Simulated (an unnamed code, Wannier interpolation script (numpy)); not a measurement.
**1T TiI2 monolayer: intrinsic Hall effects**

Wanted: a Wannier model of 1T TiI2 monolayer with spin–orbit coupling, checked against the run, and its Hall response.

Main program and level: unnamed code; PBE, plane waves, spinors with spin–orbit coupling; Wannier interpolation.

**1. The structure**

The cell holds 3 atoms: 1 Ti and 2 I. Its edges and angles: a = 4.102 Å, b = 4.102 Å, c = 16.450 Å, α = 90.0°, β = 90.0°, γ = 120.0°. own sheet built from covalent radii, 13 A of vacuum; start for a relaxation. Vacuum lies along c.

 

**2. Coarse relaxation**

The built sheet is only a guess, so atoms and in-plane cell are relaxed first, cheaply: no spin–orbit coupling and a coarse mesh. The height of the cell is held.

input.yaml

```yaml
crystal:
  lattice:
    - [4.10228, 0.0, 0.0]
    - [-2.05114, 3.552679, 0.0]
    - [0.0, 0.0, 16.45]
  atoms:
    - { symbol: Ti, position: [0.0, 0.0, 0.5], spin: 1.0 }
    - { symbol: I, position: [0.33333333, 0.66666667, 0.60487873] }
    - { symbol: I, position: [0.66666667, 0.33333333, 0.39512127] }
magnetization:
  spin_polarized: true
kpoints:
  mp_grid: { grid: [5, 5, 1] }
scf:
  occupations: { method: fermi_dirac, width: 0.05 }
  max_iter: 100
hamiltonian:
  xc: pbe
relax:
  adjacent_minimum: "off"
  f_tol: 0.05
  max_steps: 40
  cell: { fix: [c, alpha, beta] }
```

Command:

```console
$ dft run input.yaml --threads 4 --pin off --max-ram 10240MiB --backend cpu --events-out ev --progress --plain --runs-dir out
```

Numbers of over 12 decimals in the logs are rounded to 6 here.

The program printed:

```text
Engine: dft, aarch64-unknown-linux-gnu
Pseudopotentials: kind: paw
Pseudopotential: Ti, paw, valence charge 12, recommended cutoff 420 eV (normal), Ti.paw
Pseudopotential: I, paw, valence charge 17, recommended cutoff 420 eV (normal), I.paw
Functional definition: PBE
  parameter kappa = 0.804
  parameter beta = 0.066725
[...]
F+E_penalty+E_count = -17527.48094397 eV   max|allowed force component| = 5.271e-3 eV/Å   (the final SCF, on the basis selected at the relaxed cell)
  cell:  # Å, volume = 235.8470 Å³
    - [4.068805, 0.0, 0]
    - [-2.034403, 3.523689, 0]
    - [0, 0, 16.45]
  atoms:
    - { symbol: Ti, position: [0, 0, 0.5] }
    - { symbol: I, position: [0.333333, 0.666667, 0.603063] }
    - { symbol: I, position: [0.666667, 0.333333, 0.396937] }
[key lines of the parts left out:]
SCF converged after 5 iterations
Magnetization: 1.9999 μB (24.0000 up, 22.0000 down)
Free energy (F): -17527.480944 eV
Fermi energy:    1.469442 eV
P = ⅓ Tr σ = -0.0294 GPa (-0.294 kbar)
```

The job ended after 7 s (4 threads of Arm Neoverse V2, shared host; peak memory 0.57 GiB).

Step by step:

```
step  energy less that of the first step (eV)  largest force component (eV/Å)  pressure (GPa)  volume (Å³)
   1                                   0.0000                          0.2255           -0.49       239.74
   2                                  -0.0098                          0.1182            0.13       238.00
   3                                  -0.0132                          0.0016           -0.05       237.01
   4                                  -0.0136                          0.0053           -0.03       235.85
  5*                                  -0.0134                          0.0053           -0.03       235.85
```

Relaxation steps marked * repeat the geometry before them on a plane-wave basis chosen anew for their cell, so energy and pressure can jump there.

The run keeps the 12 symmetry operations that it works with, so distortions that break them were not tested.

```
cell as run  before  after  change
      a (Å)   4.102  4.069  -0.8 %
      b (Å)   4.102  4.069  -0.8 %
```

The atoms that moved most (Å, along periodic axes as changes of fractional coordinates times the final cell, across vacuum about the mean position):

```
atom     dx     dy      dz  length
  I3  0.000  0.000   0.030   0.030
  I2  0.000  0.000  -0.030   0.030
```

Final coordinates:

```cif
data_structure
_symmetry_space_group_name_H-M 'P 1'
_symmetry_Int_Tables_number 1
_cell_length_a 4.0688
_cell_length_b 4.0688
_cell_length_c 16.4500
_cell_angle_alpha 90.000
_cell_angle_beta 90.000
_cell_angle_gamma 120.000
_cell_volume 235.85
loop_
_atom_site_label
_atom_site_type_symbol
_atom_site_fract_x
_atom_site_fract_y
_atom_site_fract_z
_atom_site_occupancy
Ti1 Ti 0.00000 0.00000 0.50000 1
I2 I 0.33333 0.66667 0.60306 1
I3 I 0.66667 0.33333 0.39694 1
```

**3. Relaxation**

A finer mesh and a tighter force limit carry the relaxation on; a new start also renews the basis for the changed cell.

input.yaml, the sections that differ from step 2:

```yaml
crystal:
  lattice:
    - [4.0688051089, 0.0, 0.0]
    - [-2.0344025545, 3.5236885874, 0.0]
    - [0.0, 0.0, 16.45]
  atoms:
    - { symbol: Ti, position: [0.0, 0.0, 0.5], spin: 1.0 }
    - { symbol: I, position: [0.3333333333, 0.6666666667, 0.6030626183] }
    - { symbol: I, position: [0.6666666667, 0.3333333333, 0.3969373817] }
kpoints:
  mp_grid: { grid: [7, 7, 1] }
relax:
  adjacent_minimum: "off"
  f_tol: 0.01
  max_steps: 60
  cell: { fix: [c, alpha, beta] }
# magnetization, scf, hamiltonian: as in step 2
```

The program printed:

```text
[...]
Crystal: 3 atoms, lattice volume = 235.847 Å³
Basis set: ecut = 420 eV, 4603 PW (Γ), exchange–correlation on 60×60×240 points (8 copies of the dense FFT grid, shifted against one another)
Bands: 29, of which v1, the nominal top of the filled ones, is band 23 counted from 1 (22 counted from 0)
Symmetry: 12 space group operations
[...]
P = ⅓ Tr σ = 0.0046 GPa (0.046 kbar)
--- Relaxed structure (2 steps of the walk, 2 accepted, 1 SCFs on fresh bases) ---
[...]
cell:  # Å, volume = 235.5245 Å³
    - [4.066023, 2.8847852385723044e-11, 0]
    - [-2.033011, 3.521279, 0]
    - [0, 0, 16.45]
  atoms:
    - { symbol: Ti, position: [0, 0, 0.5] }
    - { symbol: I, position: [0.333333, 0.666667, 0.602874] }
    - { symbol: I, position: [0.666667, 0.333333, 0.397126] }
[key lines of the parts left out:]
SCF converged after 8 iterations
Magnetization: 1.9999 μB (24.0000 up, 22.0000 down)
Free energy (F): -17527.483558 eV
Fermi energy:    1.485431 eV
```

It took 5.9 s on 4 threads; peak memory 0.6 GiB; 21 s of CPU time.

Little changed from the start: no atom moved by 0.005 Å and no cell edge by 0.1 %.

The relaxations use PAW potentials, the runs below norm-conserving ones.

**4. SCF on spinors**

Without spin–orbit coupling the anomalous Hall conductivity of a collinear magnet vanishes, so the run uses two-component states. It also sets the energy scale for the windows of the Wannier step. With the coupling on, the direction of the moments lowers the symmetry and decides which components may be finite. A path through the zone is solved too, as a test for the model.

Starting order: parallel moments, majority spin along (0.00, 0.00, 1.00).

input.yaml

```yaml
crystal:
  lattice:
    - [4.0660226573, 0.0, 0.0]
    - [-2.0330113287, 3.5212789136, 0.0]
    - [0.0, 0.0, 16.45]
  atoms:
    - { symbol: Ti, position: [0.0, 0.0, 0.5], spin: 1.0, spin_axis: [0.0, 0.0, 1.0] }
    - { symbol: I, position: [0.3333333333, 0.6666666667, 0.6028735468] }
    - { symbol: I, position: [0.6666666667, 0.3333333333, 0.3971264532] }
kpoints:
  mp_grid: { grid: [6, 6, 1] }
  band_path:
    path:
      - [0.0, 0.0, 0.0]
      - [0.5, 0.0, 0.0]
      - [0.3333333333, 0.3333333333, 0.0]
      - [0.0, 0.0, 0.0]
    npoints: 15
scf:
  occupations: { method: fermi_dirac, width: 0.05 }
  n_extra_bands: 12
  max_iter: 120
hamiltonian:
  xc: pbe
  pseudopotentials: { kind: nc_fr }
magnetization:
  noncollinear: true
  spin_orbit: true
basis:
  ecutwfc: 910.0
output:
  write_bands: true
  eigenvalues: true
checkpoint:
  write: ck
```

The program printed:

```text
Warning: basis.ecutwfc = 910 eV is below the records' recommended 1142.878222 eV, and the density's cutoff is lower with it unless basis.ecutrho_ratio is high enough to keep the records' density cutoff: compare with a run at a higher cutoff
[...]
Crystal: 3 atoms, lattice volume = 235.525 Å³
Basis set: ecut = 910 eV, 14595 PW (Γ)
Bands: 38, of which v1, the nominal top of the filled ones, is band 26 counted from 1 (25 counted from 0)
Symmetry: 6 space group operations + 6 with time reversal
[...]
k-points: 7 of 36 (time reversal used)
Projection manifold: j_resolved (fully-relativistic pseudo-atomic orbitals)
[...]
Starting moments: Σ|m| = 1 μB on 1 of 3 sites
[...]
SCF iter   1: F=—  HF=-2321.564713 eV  |F-HF|=—  |Δ(HF+E_count)|=         —  Δρ=1.86e-2  dr2=1.63e0  dr2_m=1.86e-1  ethr=3.10e-3  |M|=1.47e0 ∫|m|=1.51e0 μB  |m|>n=1.2e-1 m-floor=1.2e-1 τ_xc=0.0e0 mc-row=1.2e-1  β_m=1.00  ⟨swp⟩=12.9  Hψ=1811  notcnv=0  defer=2
[...]
SCF iter   6: F=—  HF=-2321.587904 eV  |F-HF|=—  |Δ(HF+E_count)|=   3.16e-4  Δρ=5.56e-4  dr2=2.27e-4  dr2_m=7.05e-5  ethr=4.69e-6  |M|=2.00e0 ∫|m|=2.11e0 μB  |m|>n=0.0e0 m-floor=0.0e0 τ_xc=1.0e-2 mc-row=0.0e0 uncertified=41130  β_m=0.30  ⟨swp⟩=2.4  Hψ=396  notcnv=0  defer=21
[...]
spin-set hold released at iteration 6 (site moments contracting): the magnetisation degrees of freedom join the quasi-Newton model from the next iteration; the mixer history was flushed
SCF iter   7: F=—  HF=-2321.587934 eV  |F-HF|=—  |Δ(HF+E_count)|=   2.93e-5  Δρ=3.61e-4  dr2=9.01e-5  dr2_m=3.49e-5  ethr=8.72e-7  |M|=2.00e0 ∫|m|=2.11e0 μB  |m|>n=1.0e-2 m-floor=1.1e-2 τ_xc=1.1e-2 mc-row=1.1e-2 uncertified=34266  β_m=0.56  ⟨swp⟩=1.0  Hψ=245  notcnv=0  defer=21
[...]
SCF iter  14: F=-2321.588119 eV  HF=-2321.588119 eV  |F-HF|=4.34e-10  |Δ(HF+E_count)|=   1.21e-8  Δρ=8.25e-7  dr2=2.73e-10  dr2_m=7.86e-10  ethr=3.98e-12  |M|=2.00e0 ∫|m|=2.11e0 μB  |m|>n=0.0e0 m-floor=0.0e0 τ_xc=1.5e-2 mc-row=0.0e0 uncertified=4646  ⟨swp⟩=4.4  Hψ=809  notcnv=0
SCF 1 converged in 14 iterations: F = -2321.588119 eV  dr2 = 2.73e-10
NSCF: frozen V_eff on 46 k-points
SCF converged after 14 iterations
Magnetization: |M| = 2.0001 μB,  M = (+0.0000, +0.0000, +2.0001) μB
Absolute magnetization: 2.1131 μB (∫|m|)
  site 0: m = (+0.0000, +0.0000, +1.6017) μB, |m| = 1.6017 μB  (R = 1.19 Å)
  site 1: m = (-0.0000, -0.0000, -0.0114) μB, |m| = 0.0114 μB  (R = 1.19 Å)
  site 2: m = (-0.0000, -0.0000, -0.0114) μB, |m| = 0.0114 μB  (R = 1.19 Å)
Free energy (F): -2321.588119 eV
[...]
Internal energy: -2321.555229 eV  (E = F + TS)
E sigma→0 (E₀):  -2321.571674 eV
Entropy (-TS):   -0.032891 eV (-10.964 meV/atom)
Fermi energy:    0.775817 eV
[...]
--- Band table (eV; the first three rows and the last of 7) ---
  k-point 0: bands = [... 22 lower, -1.2225, -1.2095, 0.1875, 0.1901, 0.3876, 1.9268, 1.9506, 1.9569, ... 8 higher]
  k-point 1: bands = [... 22 lower, -1.7876, -1.7060, 0.1187, 0.4700, 0.6724, 1.7593, 1.7971, 2.0933, ... 8 higher]
  k-point 2: bands = [... 22 lower, -2.2438, -2.1907, -0.1242, 0.7518, 0.9186, 1.3928, 2.1043, 2.1350, ... 8 higher]
  k-point 6: bands = [... 22 lower, -2.9075, -2.8290, 0.5777, 0.7058, 0.7674, 2.0757, 2.1080, 2.2341, ... 8 higher]
```

Elapsed: 73 s, on 4 threads; peak memory 2.3 GiB; 4.8 min of CPU time.

In the SCF lines HF is the Harris–Foulkes energy and dr2 the Hartree energy of the density residual, in eV; the loop may stop once dr2 is under the threshold and the program's other checks hold. Hψ counts applications of the Hamiltonian.

Read from the output:

- Fermi energy: 0.7758 eV
- magnetization: 2.000 μB

Spin moment about the atom, smooth weight 0.5 Å wide by atom:

```
atom  x (μB)  y (μB)  z (μB)  size
 Ti1    0.00    0.00    1.41  1.41
  I2    0.00    0.00    0.00  0.00
  I3    0.00    0.00    0.00  0.00
```

The run ends ferromagnetic, in the typed pattern.

The cutoff lies under the one recommended for these potentials, to save time; total energies need not be converged at it.

**5. Topological invariants**

The run restarts from the converged density, follows the filled states over planes of the zone, and reads parities where the symmetry of the state allows it.

input.yaml, the sections that differ from step 4:

```yaml
kpoints:
  mp_grid: { grid: [6, 6, 1] }
checkpoint:
  read: ck
output:
  topological_invariants: true
# crystal, scf, hamiltonian, magnetization, basis: as in step 4
```

The program printed:

```text
[...]
Crystal: 3 atoms, lattice volume = 235.525 Å³
Basis set: ecut = 910 eV, 14595 PW (Γ)
Bands: 38, of which v1, the nominal top of the filled ones, is band 26 counted from 1 (25 counted from 0)
Symmetry: 6 space group operations + 6 with time reversal
[...]
k-points: 7 of 36 (time reversal used)
[...]
smallest direct gap kept (no minimum is searched for): 0.0413 eV, known to 4.8e-3 eV, at k = (0.2083, 0.3958, 0.0000) in reciprocal vectors
  plane       C
  k3 = 0      –   in a cell that reaches it, or an image of one, bands 26 and 27 are not found separated: smallest gap kept 0.0413 eV, known to 4.8e-3 eV, at k = (0.2083, 0.3958, 0.0000) in reciprocal vectors
[key lines of the parts left out:]
Converged-ψ floor refinement (derivative, response, wavefunction or occupation consumer): ⟨swp⟩=8.9  Hψ=1186  notcnv=0
SCF converged after 3 iterations
Magnetization: |M| = 2.0001 μB,  M = (+0.0000, +0.0000, +2.0001) μB
Free energy (F): -2321.588119 eV
Fermi energy:    0.775833 eV
```

It took 69 s on 4 threads; peak memory 2.3 GiB; 4.3 min of CPU time.

Planes of the zone:

```
normal   place                         result
    b3  centre  bands touch or are unresolved
```

The lowest 26 bands and the next ones touch, or come too close for this mesh to tell, so no index of the whole zone is read.

**6. Overlaps and projections**

The dense sums are done on a tight-binding model made from this coarse mesh. The frozen window covers the Fermi energy, where the model has to be best; the outer window reaches high to give the trial orbitals states to project on.

Trial orbitals: Ti 4s, Ti 3d, I 5s and I 5p (28 spinor functions). The windows are counted from the Fermi energy of the run before: outer to 10.0 eV above it, frozen to 2.2 eV.

input.yaml, the sections that differ from step 5:

```yaml
checkpoint:
  read: ck
  post_process_only: true
output:
  wannier:
    kmesh: [4, 4, 1]
    projections:
      - { species: Ti, l: s, shell: 4 }
      - { species: Ti, l: d, shell: 3 }
      - { species: I, l: s, shell: 5 }
      - { species: I, l: p, shell: 5 }
    seedname: w
    disentanglement:
      window: [-13.89, 10.78]
      frozen_window: [-13.89, 2.97]
      conv_tol: 1.0e-07
      mix: 1.0
    minimise: true
    conv_tol: 1.0e-05
    max_iter: 1500
    write_tb: true
    ahc: { kmesh: [12, 12, 1], sigma_tolerance_s_per_cm: 10.0 }
# crystal, kpoints, scf, hamiltonian, magnetization, basis: as in step 5
```

The program printed:

```text
[...]
Crystal: 3 atoms, lattice volume = 235.525 Å³
Basis set: ecut = 910 eV, 14595 PW (Γ)
Bands: 38, of which v1, the nominal top of the filled ones, is band 26 counted from 1 (25 counted from 0)
Symmetry: 6 space group operations + 6 with time reversal
[...]
k-points: 7 of 36 (time reversal used)
Projection manifold: j_resolved (fully-relativistic pseudo-atomic orbitals)
[...]
SCF 1: post-processed at a frozen density
[...]
WARN: eigensolver did not converge in 6 slots of this pass, the one above among them; of largest residual over every band (k=0): 3 band(s) unlocked (lowest unlocked band 35, counted from 0; max residual 3.16e-2 eV among the unlocked bands, 3.16e-2 eV over every band); of lowest unlocked band (k=1): band 34
the Wannier pass solved 6 of the 16 points of its mesh, and has the states at the others by symmetry: states obtained by the crystal's operations at points that were solved too leave a residual of 2.31e-13 eV (read by the count's bands and the next), within 1.67e-5 eV
[...]
post-processed at a frozen density (a non-self-consistent diagonalisation pass)
Frozen density: held to its close (this run's Kohn–Sham map moves it by 1.003 times the closing residual that it is held to, a close tighter than 2.5e-8 e/Å³ being held as that figure; up to 4 times is held)
Magnetization: |M| = 2.0001 μB,  M = (+0.0000, +0.0000, +2.0001) μB
Absolute magnetization: 2.1131 μB (∫|m|)
  site 0: m = (+0.0000, +0.0000, +1.6017) μB, |m| = 1.6017 μB  (R = 1.19 Å)
  site 1: m = (-0.0000, -0.0000, -0.0114) μB, |m| = 0.0114 μB  (R = 1.19 Å)
  site 2: m = (-0.0000, -0.0000, -0.0114) μB, |m| = 0.0114 μB  (R = 1.19 Å)
Free energy (F): -2321.588119 eV
[...]
Internal energy: -2321.555229 eV  (E = F + TS)
E sigma→0 (E₀):  -2321.571674 eV
Entropy (-TS):   -0.032891 eV (-10.964 meV/atom)
Fermi energy:    0.775817 eV
[...]
--- Band table (eV; the first three rows and the last of 7) ---
  k-point 0: bands = [... 22 lower, -1.2225, -1.2095, 0.1875, 0.1901, 0.3876, 1.9268, 1.9506, 1.9569, ... 8 higher]
  k-point 1: bands = [... 22 lower, -1.7876, -1.7060, 0.1187, 0.4700, 0.6724, 1.7593, 1.7971, 2.0933, ... 8 higher]
  k-point 2: bands = [... 22 lower, -2.2438, -2.1907, -0.1242, 0.7518, 0.9186, 1.3928, 2.1043, 2.1350, ... 8 higher]
  k-point 6: bands = [... 22 lower, -2.9075, -2.8290, 0.5777, 0.7058, 0.7674, 2.0757, 2.1080, 2.2341, ... 8 higher]
Wannier search: line search 1 of at most 1500: gauge-dependent spread (as the search counts it) 11.7992742 Å², largest recent change 1.8e0 Å² and fall left 1.6e-2 Å² against conv_tol 1.0e-5 Å², 0 stops escaped
WARN: <dir> 660 periodic images of 608 elements of H(R) lie 4.88e-4 to 1.95e-3 Å beyond their element's nearest image, near the 9.77e-4 Å window within which an element is shared among its images; whether they share it moves the interpolated H(k) by 1.0e-1 eV (Frobenius norm, root mean square over the Brillouin zone); at the model's own mesh points H(k) does not change
```

Run time: 1.8 min. Hardware: 4 threads; peak memory 2.7 GiB; 7.2 min of CPU time.

Numbers from this step:

| Property | Result |
| --- | --- |
| gauge-invariant spread | 41.03 Å² |
| total spread | 48.15 Å² |
| line searches of the spread | 54 |
| subspace iterations | 26 |
| mean miss of frozen states between mesh points | 0.008482 eV |

w.ahc.toml

```text
mesh = [12, 12, 1]
sigma_tolerance_s_per_cm = 10.0
# the errors of sigma are of its sum over the zone: they say nothing of the Wannier model that is summed
dis_n_iter = 26
dis_converged = true
minimise_n_iter = 54
minimise_converged = true
minimise_end = "settled"
b_vectors_match_mmn = true
fermi_source = "both-meshes"

[[fermi]]
fermi_ev = 0.7744
sigma_source = "wannier-interpolation"
sigma_s_per_cm = [0.0132, 0.0108, 229.6841]

[fermi.scan]
fermi_ev = 0.7744
bz_sum = "stratified"
sigma_s_per_cm = [0.0132, 0.0108, 229.6841]
sigma_error_s_per_cm = [0.0639, 0.0627, 7.0841]
stratified_sigma_s_per_cm = [0.0132, 0.0108, 229.6841]
stratified_standard_error_s_per_cm = [0.0639, 0.0627, 7.0841]
near_crossing_error_s_per_cm = 9.6250
filled_states_min_max = [17, 19]
cells_refined = 5

[fermi.scan.terms_ang2]
omega_bar = [-0.0001, 0.0000, 0.0178]
d_a = [0.0000, -0.0001, -0.0100]
d_d = [0.0000, 0.0000, -2.2302]
```

The run warns that some states missed the solver's threshold; the test on the path below shows whether that reached the model.

(Continued in part 2 of 2.)

[Logs and program files are shortened in this print: banners, set-up blocks, solver, clock and traceback lines can be left out without a mark of their own.]

[Logs are printed without paths, hosts, clocks, repeated set-up lines and the standing remarks that a program may print on its own settings, such as how far it seeks lower states.]

[Hosts, paths, dates, database ids (printed as entryN), source tags and the programs' standing remarks are cut or masked in the printed files.]

[Where a cell is said to come from a database of computed structures, the database is the Materials Project.]

[Lattice constants of own cells that a recipe calls measured were typed without a cited source.]
